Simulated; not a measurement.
# Effective band structure of MgMnBr4 (Mg on 50 % of the Mn sites, one arrangement), part 3 of 3

Wanted: the spectral function A(k,E) of MgMnBr4 (Mg on 50 % of the Mn sites, one arrangement) along the parent's path.

DFT, PBEsol, plane-wave PAW, default files, scalar-relativistic.

So far: The starting structure; Relaxation; Unfolding onto the small cell.

The structure was built from a prototype and need not be the compound's stable phase.

In doubt: warnings of the run leave room for a lower electronic state, so energies may not be the lowest and differences between runs may mislead.

### 3. Unfolding onto the small cell (continued)

ELF in the ac plane at fractional y = 0.000, with atoms of Mg and Mn within 0.2 Å of it. It is the smooth field of the valence electrons, not physical close to the nuclei.

Values, 11 rows by 16 columns, each cell a mean:
```
0.30 0.18 0.48 0.80 0.83 0.84 0.77 0.41 0.06 0.05 0.12 0.13 0.15 0.12 0.13 0.33
0.11 0.52 0.85 0.64 0.30 0.69 0.88 0.61 0.09 0.06 0.31 0.54 0.70 0.72 0.45 0.15
0.16 0.58 0.84 0.59 0.48 0.81 0.78 0.30 0.07 0.50 0.83 0.75 0.64 0.84 0.77 0.32
0.13 0.29 0.57 0.75 0.73 0.58 0.26 0.04 0.31 0.81 0.84 0.29 0.24 0.79 0.67 0.23
0.54 0.38 0.16 0.18 0.13 0.08 0.04 0.03 0.27 0.74 0.87 0.82 0.82 0.63 0.27 0.38
0.81 0.49 0.19 0.40 0.58 0.64 0.54 0.19 0.05 0.24 0.43 0.42 0.31 0.16 0.33 0.75
0.31 0.25 0.60 0.81 0.67 0.82 0.87 0.59 0.09 0.02 0.07 0.20 0.31 0.25 0.22 0.35
0.15 0.54 0.83 0.43 0.15 0.68 0.86 0.49 0.06 0.24 0.65 0.80 0.82 0.79 0.55 0.22
0.17 0.60 0.85 0.83 0.80 0.81 0.56 0.11 0.18 0.72 0.86 0.44 0.26 0.77 0.76 0.32
0.12 0.18 0.44 0.56 0.42 0.23 0.06 0.03 0.36 0.82 0.86 0.58 0.64 0.86 0.62 0.17
0.32 0.30 0.06 0.19 0.25 0.28 0.20 0.05 0.12 0.52 0.74 0.76 0.71 0.49 0.16 0.32
```
Columns run along a (7.3 Å), rows up along c (7.6 Å). Atoms in or near the plane, at fractional coordinates: Mg at (0.00, 0.00), Mn at (0.00, 0.50).

Valence density in the ac plane at fractional y = 0.000, with atoms of Mg and Mn within 0.2 Å of it. It is the smooth field of the valence electrons, not physical close to the nuclei.

Ten steps, logarithmic in the rise over the least value, from '0' (0 e/Å³) to '9' (25 e/Å³), each cell a mean:
```
85111111000000000048
31122332100000000013
00133333200000011110
01233233100001222210
01233332100012333210
01123321000023323310
11112110000123333210
33210000000123333212
76310000000012221136
97410000000001111158
86211121000000000258
53122332100000000135
11133333200000011111
01233233100001222210
01233332100012333210
01123321000023333310
00112110000123333210
11100000000123333210
75100000000012221114
97200000000001110048
```
Columns run along a (7.3 Å), rows up along c (7.6 Å). Atoms in or near the plane, at fractional coordinates: Mg at (0.00, 0.00), Mn at (0.00, 0.50).

Recipe: projected DOS times atomic cross section and asymmetry factor (unpolarised light, 90° from the beam), occupied states only, Fermi edge at 300 K, a Lorentzian width of 0.2 eV growing by 0.08 eV per eV of binding energy, and a resolution of 0.6 eV. Curves are cut 10 eV under the photon energy, above any shell that the free atom's threshold puts out of reach, or at the lower edge of the window: 11.2 eV at 21.2 eV, 17.1 eV at 60 eV, 17.1 eV at 1486.7 eV and 17.1 eV at 5414.7 eV. A star in tables and legends marks shells that hold the states left over by the projection (0.9 % of the filled ones), a stand-in for orbitals that the files don't project on. Matrix elements of the solid and inelastic losses aren't modelled, nor non-dipole terms, which matter above 3 keV.

How the area divides among the shells (%):

| shell | 21.2 eV | 60 eV | 1486.7 eV | 5414.7 eV |
| --- | --- | --- | --- | --- |
| Br 4s | 0.0 | 9.8 | 32.6 | 52.8 |
| Br 4p | 94.3 | 12.4 | 62.1 | 45.7 |
| Mn 3d | 5.6 | 76.8 | 4.2 | 0.5 |

States with weight above 0.08 nearest the zero at Γ of the zone, within the window kept, -5.2 to 7.2 eV (levels that the program groups as degenerate share a row):

| E (eV) | weight, total | spin |
| --- | --- | --- |
| -1.51 | 0.48 | up |
| -1.51 | 1.00 | up |
| -1.51 | 1.00 | up |
| -1.43 | 1.00 | down |
| -1.43 | 1.00 | down |
| -1.34 | 1.00 | up |
| -1.26 | 1.00 | down |
| -0.15 | 0.54 | up |
| -0.07 | 0.56 | up |
| 1.57 | 0.44 | down |

States with weight above 0.08 nearest the zero at M of the zone, within the window kept, -5.2 to 7.2 eV (levels that the program groups as degenerate share a row):

```csv
E (eV),"weight, total",spin
-2.18,0.40,down
-1.97,0.50,up
-1.96,0.67,down
-1.68,0.50,up
-1.56,0.51,up
-0.29,0.47,up
-0.08,0.54,up
1.72,0.54,down
1.80,0.47,down
2.25,0.50,down
```

States with weight above 0.08 nearest the zero at A of the zone, within the window kept, -5.2 to 7.2 eV (levels that the program groups as degenerate share a row):

```csv
E (eV),"weight, total",spin
-1.88,0.49,down
-1.69,0.50,up
-1.61,1.00,up
-1.60,1.00,up
-1.52,1.00,down
-1.52,1.00,down
-1.41,0.48,up
-0.05,0.58,up
-0.01,0.52,up
1.55,0.43,down
```

The largest force component on a free atom is 0.009 eV/Å, so the atoms are at rest for these settings too.

### 4. Other settings

This step: DFT, PBEsol, plane-wave PAW, default files, scalar-relativistic; changed: scf.mixing.algorithm = "broyden", scf.mixing.beta = 0.5, scf.mixing.ndim = 8, basis.ecutrho_ratio = 4.

Some settings are changed to see whether the read-outs move.

Contents of input.yaml:

```yaml
crystal:
  lattice:
    - [-1.906875, 3.3028043837, -6.23375]
    - [-1.906875, 3.3028043837, 6.23375]
    - [7.6275, 0.0, 0.0]
  atoms:
    - { symbol: Br, position: [0.7869602703, 0.5477982739, 0.3326209643] }
    - { symbol: Br, position: [0.2858741271, 0.0463419437, 0.3338924875] }
    - { symbol: Br, position: [0.7858741271, 0.5463419437, 0.8338924875] }
    - { symbol: Br, position: [0.2869602703, 0.0477982739, 0.8326209643] }
    - { symbol: Br, position: [0.2141258729, 0.4536580563, 0.1661075125] }
    - { symbol: Br, position: [0.7130397297, 0.9522017261, 0.1673790357] }
    - { symbol: Br, position: [0.2130397297, 0.4522017261, 0.6673790357] }
    - { symbol: Br, position: [0.7141258729, 0.9536580563, 0.6661075125] }
    - { symbol: Mg, position: [0.0, 0.0, 0.0] }
    - { symbol: Mn, position: [0.5, 0.5, 0.0], spin: 4.0 }
    - { symbol: Mn, position: [0.0, 0.0, 0.5], spin: 4.0 }
    - { symbol: Mg, position: [0.5, 0.5, 0.5] }
magnetization:
  spin_polarized: true
kpoints:
  mp_grid: { grid: [4, 4, 4] }
scf:
  occupations: { method: fermi_dirac, width: 0.02 }
  n_extra_bands: 17
  mixing: { algorithm: broyden, beta: 0.5, ndim: 8 }
hamiltonian:
  xc: pbesol
  pseudopotentials: { kind: paw }
output:
  forces: true
  stress: true
  eigenstates:
    kpoints:
      - [0.0, 0.0, 0.0]
      - [0.0, 0.0, 0.25]
      - [0.0, 0.0, 0.5]
      - [0.0, 0.0, -0.25]
      - [0.1666665, 0.1666665, -0.166667]
      - [0.333333, 0.333333, -0.333334]
      # [... 8 more points ...]
      - [-0.3333335, -0.3333335, -0.166667]
      - [-0.166667, -0.166667, -0.333334]
    e_range: [-12.0, 8.0]
    unfold: { supercell_matrix: [[0, 1, -1], [0, 1, 1], [2, 0, 0]] }
basis:
  ecutrho_ratio: 4
```

Run with:

```sh
$ dft run input.yaml --threads 4 --pin off --max-ram 12288MiB --backend cpu --events-out ev --progress --plain --runs-dir out
```

Numbers of over 12 decimals in the logs are rounded to 6 here.

The program printed:

```text
[...]
Crystal: 12 atoms, lattice volume = 314.083 Å³
Basis set: ecut = 420 eV, 6127 PW (Γ), exchange–correlation on 100×100×108 points (8 copies of the dense FFT grid, shifted against one another)
Bands: 70, of which v1, the nominal top of the filled ones, is band 53 counted from 1 (52 counted from 0)
Symmetry: 4 space group operations
[...]
k-points: 36 of 64
[...]
Starting moments: Σ|m| = 8 μB on 2 of 12 sites
[...]
SCF iter   1: F=—  HF=-33472.115932 eV  |F-HF|=—  |Δ(HF+E_count)|=         —  Δρ=7.19e-2 (↑7.19e-2 ↓2.84e-2)  dr2=4.37e1  dr2_m=2.02e0  M=10.000 μB ∫|m|=10.004 μB  β_m=1.00  ethr=3.10e-3  ⟨swp⟩=9.4  Hψ=23972  notcnv=0  defer=97
[...]
SCF iter  14: F=-33466.595209 eV  HF=-33466.595209 eV  |F-HF|=1.80e-9  |Δ(HF+E_count)|=   3.68e-8  Δρ=6.07e-7 (↑4.06e-7 ↓6.07e-7)  dr2=3.69e-9  dr2_m=9.52e-11  M=10.000 μB ∫|m|=10.011 μB  ethr=1.38e-11  ⟨swp⟩=14.6  Hψ=26797  notcnv=0
SCF 1 converged in 14 iterations: F = -33466.595209 eV  dr2 = 3.69e-9
[...]
this state was not tested for a lower state beside it, because the mixer in use, unlike msr1, does not test its closes by its own steps (another_mixer; see scf.mixing.algorithm and scf.lower_state_search)
[...]
SCF converged after 14 iterations
Magnetization: 10.0000 μB (58.0000 up, 48.0000 down)
Absolute magnetization: 10.0090 μB (∫|ρ↑−ρ↓|, with the PAW one-centre terms)
[...]
Per-site moments (μB) at R_I (Å): [(0.075795, 1.095287), (0.039874, 1.094903), (0.039874, 1.094903), (0.075795, 1.095287), (0.039874, 1.094903), (0.075795, 1.095287), (0.075795, 1.095287), (0.039874, 1.094903), (0.00628977, 1.098686), (4.367095, 1.094903), (4.367095, 1.094903), (0.00628977, 1.098686)]
Free energy (F): -33466.595209 eV
[...]
Internal energy: -33466.595209 eV  (E = F + TS)
E sigma→0 (E₀):  -33466.595209 eV
Fermi energy:    5.391817 eV
[...]
--- Forces (eV/Å), atoms counted from 1 ---
  atom   1  Br     0.00638015    -0.00368319    -0.00461124
  atom   2  Br    -0.00902821     0.00521253    -0.00097714
  atom   3  Br    -0.00902821     0.00521253    -0.00097714
  atom   4  Br     0.00638015    -0.00368319    -0.00461124
  atom   5  Br     0.00902821    -0.00521253     0.00097714
  atom   6  Br    -0.00638015     0.00368319     0.00461124
  atom   7  Br    -0.00638015     0.00368319     0.00461124
  atom   8  Br     0.00902821    -0.00521253     0.00097714
  atom   9  Mg     0.00000000     0.00000000     0.00000000
  atom  10  Mn     0.00000000    -0.00000000     0.00000000
  atom  11  Mn     0.00000000     0.00000000     0.00000000
  atom  12  Mg    -0.00000000    -0.00000000     0.00000000
  max |Σ_I F_I| component: 1.73e-18 eV/Å
--- Stress (GPa, compression-positive) ---
        0.062497       0.008050       0.010352
        0.008050       0.071768      -0.005966
        0.010352      -0.005966       0.564815
  P = ⅓ Tr σ = 0.2330 GPa (2.330 kbar)
--- Band table (eV; the first three rows and the last of 72) ---
  k-point 0 ↑: bands = [... 49 lower, 3.0569, 3.1065, 3.1066, 3.1098, 3.2817, 4.3332, 4.4739, 4.5426, ... 13 higher]
  k-point 1 ↑: bands = [... 49 lower, 2.9357, 2.9965, 3.0606, 3.0748, 3.2387, 4.3030, 4.3283, 4.5309, ... 13 higher]
  k-point 2 ↑: bands = [... 49 lower, 2.8265, 2.9961, 2.9961, 3.1085, 3.1085, 4.2524, 4.2524, 4.5321, ... 13 higher]
  k-point 35 ↓: bands = [... 49 lower, 6.5026, 6.6918, 6.6918, 6.7182, 6.7182, 7.1564, 7.1564, 7.5009, ... 13 higher]
```

Run time: 51 s. Hardware: 4 threads of Arm Neoverse V2, shared host; peak memory 1.5 GiB.

A(k,E), total, spin up over k along the path and E. Zero: valence-band maximum.

Ten even steps from '0' (0.0 eV⁻¹) to '9' (4.7 eV⁻¹), each cell a mean:
```
0221020222000222420
0001210020000020024
0222200122000312201
1012211000124112110
0100000001020000100
1000000000100000000
0000000000000000000
0000000000000000000
2211200112222101111
0110012101000111000
9753223247976533233
3334422444355566733
1223565432112233253
1134334441113431125
2222122222220013343
0000000000000000100
0000000000000000000
0000000000000000000
0000000000000000000
0000000000000000000
0000000000000000000
0000000000000000000
```
Columns: k along the path (Å⁻¹) from 0 to 4.60 (not evenly spaced); rows upwards: E (eV) from -10.9 to 7.05.

Peaks of A(k,E) at the labelled points: for each region the eleven nearest the zero at most, each over 6 % of that point's highest, and the highest may be left out; weight and spread sum the levels within three half widths or 0.3 eV, so near peaks share levels. Peaks of the spectral function, the first 40 of 66 rows:

| point | weight on | E (eV) | A (1/eV) | weight near the peak | rms spread of levels (eV) |
| --- | --- | --- | --- | --- | --- |
| Γ | total | -3.63 | 3.671 | 1.007 | 0.029 |
| Γ | total | -2.51 | 4.54 | 2.276 | 0.148 |
| Γ | total | -2.31 | 3.953 | 2.377 | 0.186 |
| Γ | total | -2.25 | 3.907 | 2.963 | 0.205 |
| Γ | total | -2.01 | 5.612 | 1.664 | 0.1 |
| Γ | total | -1.47 | 15.92 | 6.95 | 0.109 |
| Γ | total | -0.11 | 3.65 | 1.102 | 0.04 |
| Γ | total | 1.57 | 1.959 | 0.442 | 0 |
| Γ | total | 2.05 | 4.314 | 1.094 | 0.018 |
| Γ | total | 2.89 | 6.507 | 2.037 | 0.055 |
| Γ | total | 3.21 | 4.176 | 1.455 | 0.133 |
| M | total | -2.77 | 8.392 | 4.046 | 0.173 |
| M | total | -2.51 | 5.44 | 3.926 | 0.147 |
| M | total | -2.19 | 3.057 | 2.472 | 0.204 |
| M | total | -1.97 | 5.332 | 2.064 | 0.166 |
| M | total | -1.67 | 3.219 | 1.678 | 0.169 |
| M | total | -1.59 | 3.092 | 1.009 | 0.059 |
| M | total | -0.29 | 2.222 | 1.015 | 0.104 |
| M | total | -0.09 | 2.457 | 1.015 | 0.104 |
| M | total | 1.75 | 3.21 | 1.013 | 0.044 |
| M | total | 2.25 | 2.19 | 0.501 | 0 |
| M | total | 2.97 | 3.058 | 1 | 0.047 |
| K | total | -3.07 | 8.8 | 2.861 | 0.071 |
| K | total | -2.63 | 6.773 | 2.556 | 0.101 |
| K | total | -2.45 | 4.659 | 2.865 | 0.154 |
| K | total | -2.25 | 2.218 | 1.19 | 0.126 |
| K | total | -1.91 | 2.781 | 1.539 | 0.156 |
| K | total | -1.69 | 3.489 | 1.397 | 0.113 |
| K | total | -0.57 | 2.285 | 0.892 | 0.078 |
| K | total | -0.43 | 2.163 | 0.892 | 0.078 |
| K | total | 1.99 | 3.379 | 1.461 | 0.104 |
| K | total | 2.19 | 2.703 | 1.461 | 0.104 |
| K | total | 2.69 | 3.667 | 0.973 | 0.024 |
| A | total | -3.99 | 4.33 | 0.988 | 0.012 |
| A | total | -3.61 | 4.389 | 1.017 | 0.003 |
| A | total | -2.65 | 8.058 | 3.292 | 0.114 |
| A | total | -2.37 | 4.708 | 3.25 | 0.176 |
| A | total | -2.15 | 3.748 | 2.661 | 0.192 |
| A | total | -1.95 | 5.209 | 2.136 | 0.156 |
| A | total | -1.57 | 13.88 | 4.974 | 0.072 |

Edge weights, by row:

```csv
state (among the solved points),E (eV),k1,k2,k3,weight
valence top,-0.009,0,0,0.5,0.523
valence top,-0.009,0.5,0.5,0,0.477
conduction bottom,1.555,0.5,0.5,0,0.568
conduction bottom,1.555,0,0,0.5,0.432
```

Side by side:

```csv
quantity,this run,base run,difference
gap on the k-mesh (eV),1.5550,1.5550,-2.3e-5
```

The gap on the k-mesh moves by 0.00 eV at most against the base run, and the converged energy is the same to the last digits.

### 5. Results

- least gap of the main run, on its meshes and path: 1.56 eV
- valence top among the solved points: -0.01 eV, weight 0.52 at (0.00, 0.00, 0.50) of the small cell's zone
- conduction bottom among the solved points: 1.55 eV, weight 0.57 at (0.50, 0.50, 0.00) of the small cell's zone
- weight of the stored levels near the edges (6 eV each way at most) held by levels of under half a state: 23 %, in 16.4 levels a point
- strongest listed peak within 13 eV of the zero, at 1486.7 eV: 2.3 eV binding, mostly Br 4p
- strongest listed peak within 13 eV of the zero, at 21.2 eV: 2.3 eV binding, mostly Br 4p
- Mn 3d centre of the filled part: -2.34 eV (5.4 states an atom)

In MgMnBr4 (Mg on 50 % of the Mn sites, one arrangement), 43 % of the unfolded weight of the stored levels near the edges (6 eV each way at most) lies in levels of weight 0.8 or more, which follow one band of the small cell, and 23 % in levels under 0.5 (counting the strongest levels, 40 or so a point); close or degenerate levels can share a band's weight without a visible splitting, and the cell has a gap of 1.56 eV. At 21.2 eV the valence spectrum has its highest listed peak within 10.8 eV at 2.3 eV (Br 4p). At 1486.7 eV the valence spectrum has its highest listed peaks within 13 eV at 2.3 eV (Br 4p) and 4.1 eV (Br 4p). The shell named is the one with most of the intensity, cross sections included, not always the one with most states there. In the main run, from 1486.7 eV towards hard X-rays the Br 4s share grows by 20 points, as its cross section falls more slowly with photon energy than those of the shells it gains on. The state is magnetic, reached from one typed start; no other magnetic start was tried. The spectra rest on a 4×4×4 mesh, so closely spaced maxima can be ripples of the mesh. The metal moments are parallel here, while many such compounds order antiferromagnetically, which changes gaps and band edges. Semilocal Kohn–Sham gaps are too small. Point labels of the unfolded spectra are those of the small cell's ideal zone; band tables of other cells use their own zones, and a strained cell shifts the points a little. In an ordered cell, fractional weights come from the new period, which folds the small cell's bands onto each other and mixes them.

[Logs are printed without paths, hosts, clocks, repeated set-up lines and the standing remarks that a program may print on its own settings, such as how far it seeks lower states.]

[Hosts, paths, dates, database ids (printed as entryN), source tags and the programs' standing remarks are cut or masked in the printed files.]

[Maps of the electrostatic potential energy from the program leave out the sawtooth potential of an applied field or a dipole correction, so their vacuum need not be flat; work functions include it.]
